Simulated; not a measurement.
# Twisted Ti3C2O2 MXene bilayer, 38.21° (98 atoms): cost and accuracy of settings, part 3 of 3

Aim: see how far forces and energy of twisted Ti3C2O2 MXene bilayer, 38.21° (98 atoms) move when the settings change, and what each change costs. A setting counts as converged where the r.m.s. difference of forces stays under 1 % of the r.m.s. force.

Kohn-Sham DFT, PBE+D4, PAW (set soft_2), plane waves.

The cell: 42 Ti, 28 C and 28 O. The main run has no spin polarisation.

So far. Step 6 (Isolated slab (cell lengthened by the program)): Forces differ from the reference by 0.066 meV/Å r.m.s., 0.027 % of their size; the energy by +0.21 meV/atom. It took 2.2 times the reference's time (shared host, so rough). Step 7 (Γ point alone): Forces differ from the reference by 162 meV/Å r.m.s., 65 % of their size, far over a tolerance of 1 %; the energy by +31 meV/atom. The setting is coarser than the default on purpose.

## (9) The reference in detail (continued)

Valence density in the ca plane at fractional y = 0.000, with atoms of Ti and O within 0.2 Å of it. It is the smooth field of the valence electrons, not physical close to the nuclei.

Ten steps, logarithmic in the rise over the least value, from '0' (0.00 × 1e0 e/Å³) to '9' (9.57 × 1e0 e/Å³), each cell a mean:
```
01478853212369984222247885212588742122489963
00246643222246763332235653101356532233367642
00123455422223334443223321000123222344433322
00012588742222245554321110000011123455532222
00012699842212245665321100000001123466542212
00012588632222235554322110000011223455532222
00123355433222333443222221000122222344433222
00123322334333322233344331000123443333223334
00122222344443222223565321000123565322222344
00011222345443222234665321000123566432222344
00011233344432223344443210000012354433322234
00012355433322234444322110000011223444432223
00123466532222234544322221000122223345433222
00123455422222334443222321000123222344433222
00123333333333333333333321000123333333333333
00012222345543222224675321000123576422222345
00001122456543222236897410000014898632212345
00001112456543222236897410000014898632222345
00012222345543222224675321000123677422222345
00134432233345542222344442101345443222245543
01367753222368874222246774212577642222478863
01479863212379985211247986213689742112589973
```
Columns run along c (16.0 Å, from fractional 0.18 to 0.70 of the cell), rows up along a (8.0 Å). Atoms in or near the plane, at fractional coordinates: Ti at (0.34, 0.00), O at (0.46, 0.00), O at (0.23, 0.00), Ti at (0.66, 0.00), O at (0.54, 0.00).

Mean Löwdin charges: C -0.85, O -0.60, Ti +1.03 e (they miss 0.34 % of the electrons, so they add up to more than the cell's charge). Within 0.4 eV of the Fermi level the largest share is Ti d (62 % of the projected weight). The potential stands 6.01 eV above the Fermi level over the upper face and 6.01 eV under the lower one, a reading of the work function, with no dipole correction.

## (10) Local order

These statistics describe the geometry on which the runs were made.

Normalised to the volume that the atoms fill. Pair distribution functions g(r), in bins of 0.2 Å:

| r (Å) | total | Ti-Ti | Ti-C | Ti-O | C-C | C-O | O-O |
| --- | --- | --- | --- | --- | --- | --- | --- |
| 1.90 | 1.80 | 0.00 | 0.00 | 7.35 | 0.00 | 0.00 | 0.00 |
| 2.10 | 3.12 | 0.00 | 12.50 | 0.26 | 0.00 | 0.00 | 0.00 |
| 2.30 | 0.02 | 0.00 | 0.07 | 0.00 | 0.00 | 0.00 | 0.00 |
| 2.50 | 0.00 | 0.00 | 0.00 | 0.00 | 0.00 | 0.00 | 0.00 |
| 2.70 | 0.47 | 0.00 | 0.00 | 0.00 | 0.00 | 2.81 | 0.14 |
| 2.90 | 0.53 | 0.00 | 0.00 | 0.00 | 0.00 | 2.85 | 0.84 |
| 3.10 | 3.87 | 10.53 | 0.00 | 0.00 | 14.28 | 0.00 | 9.50 |
| 3.30 | 0.05 | 0.00 | 0.00 | 0.00 | 0.00 | 0.00 | 0.56 |
| 3.50 | 0.28 | 0.00 | 0.00 | 0.99 | 0.00 | 0.00 | 0.50 |
| 3.70 | 1.60 | 0.00 | 4.29 | 2.24 | 0.00 | 0.00 | 0.00 |
| 3.90 | 0.20 | 0.00 | 0.62 | 0.19 | 0.00 | 0.00 | 0.00 |
| 4.10 | 0.54 | 0.00 | 0.00 | 0.22 | 0.00 | 2.60 | 0.76 |
| 4.30 | 0.64 | 2.10 | 0.00 | 0.22 | 2.37 | 0.00 | 0.17 |
| 4.50 | 0.41 | 0.07 | 0.00 | 1.57 | 0.00 | 0.00 | 0.16 |
| 4.70 | 1.22 | 0.06 | 0.77 | 4.17 | 0.00 | 0.00 | 0.00 |
| 4.90 | 1.80 | 0.12 | 6.81 | 0.09 | 0.00 | 0.15 | 0.79 |
| 5.10 | 0.96 | 0.11 | 0.00 | 0.32 | 0.00 | 5.26 | 0.00 |
| 5.30 | 1.84 | 5.50 | 0.00 | 0.00 | 6.37 | 0.19 | 3.42 |
| 5.50 | 0.13 | 0.27 | 0.00 | 0.14 | 0.00 | 0.30 | 0.00 |
| 5.70 | 0.12 | 0.12 | 0.01 | 0.13 | 0.00 | 0.21 | 0.39 |
| 5.90 | 0.36 | 0.08 | 0.13 | 0.26 | 0.00 | 1.37 | 0.36 |
| 6.10 | 0.86 | 2.04 | 0.11 | 0.06 | 2.40 | 0.34 | 2.40 |
| 6.30 | 0.95 | 0.22 | 0.11 | 3.44 | 0.00 | 0.16 | 0.16 |
| 6.50 | 1.38 | 0.17 | 4.42 | 0.81 | 0.00 | 0.29 | 0.15 |
| 6.70 | 0.77 | 0.08 | 0.09 | 0.09 | 0.23 | 4.06 | 0.29 |
| 6.90 | 1.13 | 2.53 | 0.00 | 1.86 | 1.68 | 0.14 | 0.57 |
| 7.10 | 0.89 | 0.16 | 2.43 | 0.99 | 0.10 | 0.12 | 0.00 |
| 7.30 | 0.31 | 0.22 | 0.16 | 0.24 | 0.14 | 1.00 | 0.02 |

Bonds by pair of elements; cutoffs follow the first minimum of g(r), held within bounds set by covalent radii, and pairs that aren't listed don't count as bonded:

| pair A-B | cutoff (Å) | bonds | mean length (Å) | spread (Å) | shortest (Å) | B about A | A about B |
| --- | --- | --- | --- | --- | --- | --- | --- |
| Ti-C | 2.64 | 168 | 2.17 | 0.015 | 2.13 | 4 | 6 |
| Ti-O | 2.64 | 84 | 1.97 | 0.014 | 1.93 | 2 | 3 |

How many atoms have how many bonded neighbours:

| element | mean | 3 | 6 |
| --- | --- | --- | --- |
| C | 6 | 0 | 28 |
| O | 3 | 28 | 0 |
| Ti | 6 | 0 | 42 |

Counting bonds as in the table, all C atoms have 6, all O atoms have 3 and all Ti atoms have 6 bonded neighbours.

Local excerpt of 13 atoms (numbers count through the whole input) about C10, which bears the longest force; x, y, z are measured from there.

| atom | x | y | z | distance (Å) | bonds | Löwdin charge (e) | Fx | Fy | Fz (eV/Å) |
| --- | --- | --- | --- | --- | --- | --- | --- | --- | --- |
| C10 | 0.00 | 0.00 | 0.00 | 0.00 | 6 | -0.85 | -0.04 | -0.16 | 0.90 |
| Ti26 | 1.71 | 0.32 | -1.26 | 2.15 | 6 | 1.12 | 0.14 | -0.12 | -0.32 |
| Ti22 | 1.14 | -1.33 | 1.28 | 2.17 | 6 | 0.86 | 0.25 | -0.05 | -0.06 |
| Ti12 | -1.16 | 1.32 | -1.29 | 2.18 | 6 | 1.13 | 0.12 | 0.05 | -0.04 |
| Ti29 | 0.58 | 1.65 | 1.30 | 2.18 | 6 | 0.86 | -0.11 | -0.07 | -0.30 |
| Ti8 | -1.72 | -0.34 | 1.30 | 2.19 | 6 | 0.86 | 0.07 | 0.11 | -0.41 |
| Ti5 | -0.57 | -1.68 | -1.28 | 2.19 | 6 | 1.13 | 0.04 | 0.03 | -0.20 |
| O14 | -1.72 | -0.32 | -2.15 | 2.77 | 3 | -0.60 | -0.08 | -0.31 | -0.32 |
| O35 | 0.59 | 1.63 | -2.17 | 2.77 | 3 | -0.60 | -0.20 | 0.23 | -0.12 |
| O28 | 1.15 | -1.33 | -2.18 | 2.80 | 3 | -0.61 | -0.01 | -0.14 | 0.07 |
| C31 | 2.29 | 1.97 | 0.03 | 3.02 | 6 | -0.85 | 0.13 | 0.06 | 0.53 |
| C17 | -0.57 | 2.98 | 0.01 | 3.03 | 6 | -0.85 | -0.03 | 0.02 | 0.77 |
| C38 | -2.29 | -2.00 | 0.02 | 3.04 | 6 | -0.85 | -0.09 | -0.06 | 0.56 |

The column of bonds counts only the pairs Ti-C within 2.64 Å, Ti-O within 2.64 Å; other neighbours, such as metal atoms beside each other in a compound, aren't counted, and periodic images can show an atom twice.

## (11) Summary of results

```
free energy per atom                          : -1306.3011 eV/atom
r.m.s. force component                        : 0.25 eV/Å
potential in mid-vacuum, over the Fermi level : 6.013 eV
wall time of the 6 DFT runs                   : 9 min
```

In words: Tightening the reference moves its forces by 0.027 % with cutting off the images along the normal and 9.0e-4 % with the preset high at the same cutoff, within the tolerance. No finished run tests a higher cutoff or a denser k-mesh on its own, so convergence there is open, and in a cell without a clear gap sampling can be the largest error. Of the other numerical variants, Γ point alone (65 %) and cutoff 200 eV (183 %) lie over 1 %. The change to functional RPBE+D4 moves the forces by 22 meV/Å r.m.s. (8.9 %).

In the run with isolated slab (cell lengthened by the program): the potential stands 6.01 eV above the Fermi level over the upper face and 6.01 eV under the lower one, a reading of the work function. In the reference run: levels near the Fermi energy are neither full nor empty under the smearing, so no gap is quoted. The potential stands 6.01 eV above the Fermi level over the upper face and 6.01 eV under the lower one, a reading of the work function, with no dipole correction. Counting bonds as in the table, all C atoms have 6, all O atoms have 3 and all Ti atoms have 6 bonded neighbours.

**Limits.** The geometry was built by rule, was displaced at random and isn't relaxed at this level: its force components are 0.25 eV/Å r.m.s.

Wall times in the study that this comes from, which may hold more runs than are used here (Ti3C2O2, 98 atoms), all on 4 threads of Intel Xeon 6975P-C (Granite Rapids), shared host:

| run | level | k-mesh | cutoff | runs | wall time |
| --- | --- | --- | --- | --- | --- |
| SCF and DOS | PBE+D4 | 2×2×1 | 420 eV | 3 | 90 s to 3.5 min each |
| SCF and DOS | RPBE+D4 | 2×2×1 | 420 eV | 1 | 88 s |
| SCF and DOS (altered settings) | PBE+D4 | 2×2×1 | 200 eV | 1 | 37 s |
| SCF and DOS (altered settings) | PBE+D4 | 1×1×1 | 420 eV | 1 | 18 s |

[Logs are printed without paths, hosts, clocks, repeated set-up lines and the standing remarks that a program may print on its own settings, such as how far it seeks lower states.]

[Hosts, paths, dates, database ids (printed as entryN), source tags and the programs' standing remarks are cut or masked in the printed files.]
